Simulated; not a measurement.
# Screened interactions in MnF3 (honeycomb trihalide sheet)

How strongly is the local Coulomb interaction screened in MnF3 (honeycomb trihalide sheet)?

Main program and level: unnamed code; non-magnetic PBEsol, then constrained RPA, plane waves, PAW.

## 1. The starting structure

The cell holds 8 atoms: 2 Mn and 6 F. Its edges and angles: a = 4.633 Å, b = 4.633 Å, c = 28.224 Å, α = 90.0°, β = 90.0°, γ = 120.0°. Vacuum lies along c.

As a file:

```cif
data_structure
_symmetry_space_group_name_H-M 'P 1'
_symmetry_Int_Tables_number 1
_cell_length_a 4.6334
_cell_length_b 4.6334
_cell_length_c 28.2240
_cell_angle_alpha 90.000
_cell_angle_beta 90.000
_cell_angle_gamma 120.000
_cell_volume 524.74
loop_
_atom_site_label
_atom_site_type_symbol
_atom_site_fract_x
_atom_site_fract_y
_atom_site_fract_z
_atom_site_occupancy
Mn1 Mn 0.33333 0.66667 0.32263 1
Mn2 Mn 0.66667 0.33333 0.32263 1
F3 F 0.34053 0.00000 0.36106 1
F4 F 0.00000 0.34053 0.36106 1
F5 F 0.65947 0.65947 0.36106 1
F6 F 0.65947 0.00000 0.28421 1
F7 F 0.00000 0.65947 0.28421 1
F8 F 0.34053 0.34053 0.28421 1
```

The structure was relaxed with PBEsol. The structure was generated from a model, not taken from a measurement. The runs that relaxed it are not among those shown. The program's search for lower electronic states was switched off, so nothing shows that the state found is the lowest. The default PAW set here is soft_2. Its files were made with PBE. The Coulomb interaction is cut off across the vacuum.

## 2. PBEsol bands and orbital weights

This step: DFT, PBEsol, plane waves, PAW.

Input file input.yaml:

```yaml
crystal:
  lattice:
    - [3.78313651, -1.89156826, 1.89156826]
    - [-1.89156826, -1.89156826, -3.78313651]
    - [16.295134, 16.295134, -16.295134]
  atoms:
    - { symbol: Mn, position: [0.3333333333, 0.6666666667, 0.32263322] }
    - { symbol: Mn, position: [0.6666666667, 0.3333333333, 0.32263322] }
    - { symbol: F, position: [0.3405321922, 0.0, 0.3610575295] }
    - { symbol: F, position: [0.0, 0.3405321922, 0.3610575295] }
    - { symbol: F, position: [0.6594678078, 0.6594678078, 0.3610575295] }
    - { symbol: F, position: [0.6594678078, 0.0, 0.2842089105] }
    - { symbol: F, position: [0.0, 0.6594678078, 0.2842089105] }
    - { symbol: F, position: [0.3405321922, 0.3405321922, 0.2842089105] }
  periodic: [true, true, false]
kpoints:
  mp_grid: { grid: [6, 6, 1] }
  band_path:
    path:
      - [0.0, 0.0, 0.0]
      - [0.5, 0.0, 0.0]
      - [0.33333333, 0.33333333, 0.0]
      - [0.0, 0.0, 0.0]
    npoints: 10
hamiltonian:
  xc: pbesol
scf:
  occupations: { method: gaussian, width: 0.08 }
  n_extra_bands: 24
  max_iter: 150
  lower_state_search: "off"
output:
  eigenvalues: true
  forces: true
  stress: true
  fatbands: true
  write_density: true
  write_potential: true
  elf: true
  volumetric_format: npy
```

On the command line:

```sh
> dft run input.yaml --threads 4 --pin off --max-ram 14745MiB --backend cpu --events-out ev --progress --plain --runs-dir out
```

Numbers of over 12 decimals in the logs are rounded to 6 here.

Output:

```text
Warning: crystal.periodic: the lattice vector that does not repeat stood 1e-7° off the slab's normal, 28.224 Å along it as the deck builds it. The run solves the slab on a vector along the normal, 28.224 Å long, with every atom where it was (on the deck's vector they left 26.06 Å outside them, and the widest stretch free of ions among them is 1.08 Å). A fractional position that the run reports is one of the run's cel [...]
crystal.periodic: the lattice vector that does not repeat stood 1e-7° off the slab's normal, 28.224 Å along it as the deck builds it. The run solves the slab on a vector along the normal, 28.224 Å long, with every atom where it was (on the deck's vector they left 26.06 Å outside them, and the widest stretch free of ions among them is 1.08 Å). A fractional position that the run reports is one of the run's cell, which  [...]
scf.n_extra_bands = 24 over 36 filled bands (N_el = 72.0): the run solves 60 bands
Engine: dft, aarch64-unknown-linux-gnu
Pseudopotentials: kind: paw
Pseudopotential: Mn, paw, valence charge 15, recommended cutoff 420 eV (normal), Mn.paw
Pseudopotential: F, paw, valence charge 7, recommended cutoff 420 eV (normal), F.paw
Functional definition: PBEsol
  exchange = pbesol_x
  correlation = pbesol_c
Crystal: 8 atoms, lattice volume = 524.740 Å³
Basis set: ecut = 420 eV, 10289 PW (Γ), exchange–correlation on 64×64×384 points (8 copies of the dense FFT grid, shifted against one another)
Bands: 60, of which v1, the nominal top of the filled ones, is band 36 counted from 1 (35 counted from 0)
Symmetry: 12 space group operations
Space group: P-31m (ITA 162), of the structure as read, at distance tolerance 8.1e-5 Å
k-points: 7 of 36
Non-local potential: Mn, projectors of the file, l = 0: 3, l = 1: 2, l = 2: 3, l = 3: 1
Non-local potential: F, projectors of the file, l = 0: 2, l = 1: 2, l = 2: 1
PAW form: soft (Blöchl's): semilocal exchange-correlation on the pseudo side does not see the compensation charge
PAW frozen core: Mn, regenerated for the run's functional, and the local potential with it (the file was generated under x = pbe(κ = 0.804, μ = 0.219515), c = pbe(β = 0.066725))
PAW frozen core: F, regenerated for the run's functional, and the local potential with it (the file was generated under x = pbe(κ = 0.804, μ = 0.219515), c = pbe(β = 0.066725))
PAW one-centre angular grid: Mn, 590 points (default); XC on 64 Gauss nodes
PAW one-centre angular grid: F, 110 points (default); XC on 64 Gauss nodes
Initial density: superposition of atomic densities (neutral atoms: chi_scale 0, normalization atom), corrected by the library's trained network
Initial wavefunctions: pseudopotential atomic-orbital guess
Functional: x = pbesol(κ = 0.804, μ = 0.123457), c = pbesol(β = 0.046)
SCF iter   1: F=—  HF=-12539.104707 eV  |F-HF|=—  |Δ(HF+E_count)|=         —  Δρ=1.17e-2  dr2=4.10e-1  ethr=1.77e-3  ⟨swp⟩=9.3  Hψ=2460  notcnv=0  defer=62
preconditioner: auto → LDOS  [metal: Δε(μ)=0.022 eV  Ē_g=16.904 eV  σ=0.080 eV  W_gap=0.15  n_scr=82 (ndim 8)  ℏωp=12.1 eV  f_vac=0.822  D(μ)=12.46/eV (n_scr^D=96)  β→1.0]
SCF iter   2: F=—  HF=-12539.113771 eV  |F-HF|=—  |Δ(HF+E_count)|=   9.06e-3  Δρ=1.65e-2  dr2=4.48e-1  ethr=5.69e-4  ⟨swp⟩=2.1  Hψ=767  notcnv=0  defer=126
SCF iter   3: F=—  HF=-12539.016333 eV  |F-HF|=—  |Δ(HF+E_count)|=   9.74e-2  Δρ=5.50e-3  dr2=1.08e-1  ethr=5.69e-4  ⟨swp⟩=2.7  Hψ=484  notcnv=0  defer=126
SCF iter   4: F=—  HF=-12539.017492 eV  |F-HF|=—  |Δ(HF+E_count)|=   1.16e-3  Δρ=3.35e-3  dr2=5.24e-2  ethr=1.50e-4  ⟨swp⟩=2.4  Hψ=590  notcnv=0  defer=126
SCF iter   5: F=—  HF=-12539.015479 eV  |F-HF|=—  |Δ(HF+E_count)|=   2.01e-3  Δρ=1.60e-3  dr2=1.09e-2  ethr=7.27e-5  ⟨swp⟩=3.4  Hψ=683  notcnv=0  defer=126
SCF iter   6: F=—  HF=-12539.020686 eV  |F-HF|=—  |Δ(HF+E_count)|=   5.21e-3  Δρ=5.45e-4  dr2=9.09e-4  ethr=1.51e-5  ⟨swp⟩=2.1  Hψ=495  notcnv=0  defer=126
SCF iter   7: F=—  HF=-12539.020809 eV  |F-HF|=—  |Δ(HF+E_count)|=   1.23e-4  Δρ=9.87e-5  dr2=1.98e-5  ethr=1.26e-6  ⟨swp⟩=3.0  Hψ=682  notcnv=0  defer=126
SCF iter   8: F=—  HF=-12539.020952 eV  |F-HF|=—  |Δ(HF+E_count)|=   1.43e-4  Δρ=1.97e-5  dr2=1.45e-6  ethr=2.76e-8  ⟨swp⟩=3.1  Hψ=646  notcnv=0  defer=126
SCF iter   9: F=—  HF=-12539.020956 eV  |F-HF|=—  |Δ(HF+E_count)|=   4.13e-6  Δρ=5.90e-6  dr2=1.14e-7  ethr=2.02e-9  ⟨swp⟩=3.1  Hψ=588  notcnv=0  defer=126
SCF iter  10: F=-12539.020957 eV  HF=-12539.020957 eV  |F-HF|=7.16e-8  |Δ(HF+E_count)|=   5.78e-7  Δρ=1.41e-6  dr2=5.02e-9  ethr=1.39e-10  ⟨swp⟩=35.7  Hψ=5465  notcnv=0
SCF 1 converged in 10 iterations: F = -12539.020957 eV  dr2 = 5.02e-9
  greatest PAW one-centre occupation: 1.000 electrons in one spin orbital (limit 2), on the Mn atom at site 1 (counted from 0), in its partial waves of l = 0
NSCF: frozen V_eff on 31 k-points
WARN: The output density's exchange-correlation potential varies sharply where the density is thin. Do not read a vacuum level from v_tot or v_xc, or from such a field of the output density. On a cell that repeats whose density bears no net charge and no dipole along the vacuum's axis use v_es (v_loc + v_h of the components); under efield.dipole_correction with no amplitude use v_es + v_field, which holds any externa [...]
SCF converged after 10 iterations
Free energy (F): -12539.020957 eV
Harris-Foulkes:  -12539.020957 eV  (|F-HF|=7.16e-8)
Internal energy: -12538.969136 eV  (E = F + TS)
E sigma→0 (E₀):  -12538.995047 eV
Entropy (-TS):   -0.051821 eV (-6.478 meV/atom)
Fermi energy:    -6.673587 eV
--- Per-component energies (eV) ---
  E_band       = -1884.980774
  E_kinetic    = 1839.537477
  E_local      = -159167.777081  (includes V_loc(G=0)·N_el)
  E_nonlocal   = 925.333769
  E_hartree    = 78193.855829
  E_xc         = -693.716768
  E_vxc        = -893.732011  (∫ρ·V_xc dr)
  E_paw        = -3694.304653  (= ΣΔE_a)
  E_vpaw       = -976.074868  (= ΣTr[D̂ρ^β])
  E_aug_tail   = 0.012157  (compensation charges beyond the density's cutoff)
  E_ewald      = 70057.496178
  E_core_change = 0.593956  (= ΣΔE_core)
  E_smearing   = -0.051821  (= −TS)
  E_closure    = 0.000000  (closes the sum)
  Σ components = -12539.020957   (vs F -12539.020957, Δ=0.00e0)
--- Forces (eV/Å), atoms counted from 1 ---
  atom   1  Mn     0.00000000    -0.00000000    -0.00000000
  atom   2  Mn    -0.00000000     0.00000000     0.00000000
  atom   3  F     -0.01275836     0.01135265    -0.01135265
  atom   4  F      0.01135265     0.01135265     0.01275836
  atom   5  F      0.01135265    -0.01275836    -0.01135265
  atom   6  F      0.01275836    -0.01135265     0.01135265
  atom   7  F     -0.01135265    -0.01135265    -0.01275836
  atom   8  F     -0.01135265     0.01275836     0.01135265
  max |Σ_I F_I| component: 8.67e-18 eV/Å
--- 2D stress c σ (N/m, compression-positive) ---
       -0.019954       0.009977      -0.009977
        0.009977      -0.019954      -0.009977
       -0.009977      -0.009977      -0.019954
  P = ½ c Tr σ = -0.0299 N/m
--- Band table (eV; the first three rows and the last of 7) ---
  k-point 0: bands = [... 32 lower, -7.0971, -7.0971, -6.9864, -6.9237, -6.6770, -6.6770, -4.8987, -4.8987, ... 20 higher]
  k-point 1: bands = [... 32 lower, -7.2398, -7.0904, -7.0793, -6.7559, -6.6923, -6.6170, -4.9674, -4.9084, ... 20 higher]
  k-point 2: bands = [... 32 lower, -7.4091, -7.2608, -7.0799, -6.7269, -6.5955, -6.4952, -5.0295, -4.9340, ... 20 higher]
  k-point 6: bands = [... 32 lower, -7.4395, -7.4395, -7.2305, -6.6897, -6.4588, -6.4588, -5.0037, -4.9173, ... 20 higher]
  ° read free of the cell's end (the report's vacuum.weakly_bound_levels)
```

It took 23 s on 4 threads of Arm Neoverse V1, shared host; peak memory 1.2 GiB; 89 s of CPU time.

Electronic bands along the path, in eV, zero at the Fermi level:

```tsv
point	band 33	band 34	band 35	band 36	band 37	band 38	band 39	band 40
Γ	-0.42	-0.42	-0.31	-0.25	0.00	0.00	1.77	1.77
halfway	-0.65	-0.50	-0.41	-0.04	0.01	0.12	1.66	1.75
M	-0.83	-0.67	-0.40	-0.07	0.13	0.24	1.65	1.73
halfway	-0.80	-0.71	-0.48	-0.04	0.17	0.23	1.65	1.73
K	-0.77	-0.77	-0.56	-0.02	0.21	0.21	1.67	1.76
halfway	-0.67	-0.55	-0.44	-0.03	0.06	0.13	1.63	1.79
Γ	-0.42	-0.42	-0.31	-0.25	0.00	0.00	1.77	1.77
```

Of the projections kept (Mn 3d, F 2p), the largest for each band there; the rest of the weight can lie on other orbitals:

```tsv
point	band 33	band 34	band 35	band 36	band 37	band 38	band 39	band 40
Γ	Mn 3d 0.87	Mn 3d 0.87	Mn 3d 0.79	Mn 3d 0.94	Mn 3d 0.82	Mn 3d 0.82	Mn 3d 0.68	Mn 3d 0.68
M	Mn 3d 0.82	Mn 3d 0.88	Mn 3d 0.76	Mn 3d 0.92	Mn 3d 0.85	Mn 3d 0.88	Mn 3d 0.71	Mn 3d 0.70
K	Mn 3d 0.84	Mn 3d 0.84	Mn 3d 0.76	Mn 3d 0.96	Mn 3d 0.85	Mn 3d 0.85	Mn 3d 0.71	Mn 3d 0.70
Γ	Mn 3d 0.87	Mn 3d 0.87	Mn 3d 0.79	Mn 3d 0.94	Mn 3d 0.82	Mn 3d 0.82	Mn 3d 0.68	Mn 3d 0.68
```

Valence density in the ca plane at fractional y = 0.333, with atoms of Mn and F within 0.2 Å of it. It is the smooth field of the valence electrons, not physical close to the nuclei.

Values in e/Å³, 7 rows by 16 columns, each cell a mean:
```
 0  0  0  0  0  0  0  0  0  3  1  0  0  0  0  0
 0  0  0  0  0  0  0  0  6  2  0  0  0  0  0  0
 0  0  0  0  0  0  0  0 12  3  0  0  0  0  0  0
 0  0  0  0  0  0  0  2  1  0  0  0  0  0  0  0
 0  0  0  0  0  0  0  7  1  0  0  0  0  0  0  0
 0  0  0  0  0  0  0  1  0  0  0  0  0  0  0  0
 0  0  0  0  0  0  0  0  0  5  2  0  0  0  0  0
```
Columns run along c (16.0 Å, from fractional 0.02 to 0.59 of the cell), rows up along a (4.6 Å). Atoms in or near the plane, at fractional coordinates: Mn at (0.32, 0.67), F at (0.36, 0.00), F at (0.28, 0.34).

ELF in the ca plane at fractional y = 0.333, with atoms of Mn and F within 0.2 Å of it. It is the smooth field of the valence electrons, not physical close to the nuclei.

Values, 7 rows by 16 columns, each cell a mean:
```
0.00 0.00 0.00 0.00 0.00 0.00 0.00 0.03 0.14 0.63 0.65 0.09 0.00 0.00 0.00 0.00
0.00 0.00 0.00 0.00 0.00 0.00 0.01 0.07 0.53 0.30 0.16 0.01 0.00 0.00 0.00 0.00
0.00 0.00 0.00 0.00 0.00 0.00 0.01 0.12 0.65 0.36 0.02 0.00 0.00 0.00 0.00 0.00
0.00 0.00 0.00 0.00 0.00 0.01 0.23 0.63 0.31 0.13 0.02 0.00 0.00 0.00 0.00 0.00
0.00 0.00 0.00 0.00 0.00 0.02 0.42 0.70 0.46 0.04 0.01 0.00 0.00 0.00 0.00 0.00
0.00 0.00 0.00 0.00 0.00 0.01 0.22 0.66 0.29 0.35 0.28 0.02 0.00 0.00 0.00 0.00
0.00 0.00 0.00 0.00 0.00 0.00 0.01 0.07 0.13 0.68 0.69 0.10 0.00 0.00 0.00 0.00
```
Columns run along c (16.0 Å, from fractional 0.02 to 0.59 of the cell), rows up along a (4.6 Å). Atoms in or near the plane, at fractional coordinates: Mn at (0.32, 0.67), F at (0.36, 0.00), F at (0.28, 0.34).

(Continued in part 2 of 2.)

[Paths, hosts, dates, memory and timing lines, banners, echoed tables and standing remarks are left out of the program output.]

[Logs are printed without paths, hosts, clocks, repeated set-up lines and the standing remarks that a program may print on its own settings, such as how far it seeks lower states.]

[Runs of the session that timed out or met a known fault of the program may be left out.]

[Hosts, paths, dates, database ids (printed as entryN), source tags and the programs' standing remarks are cut or masked in the printed files.]
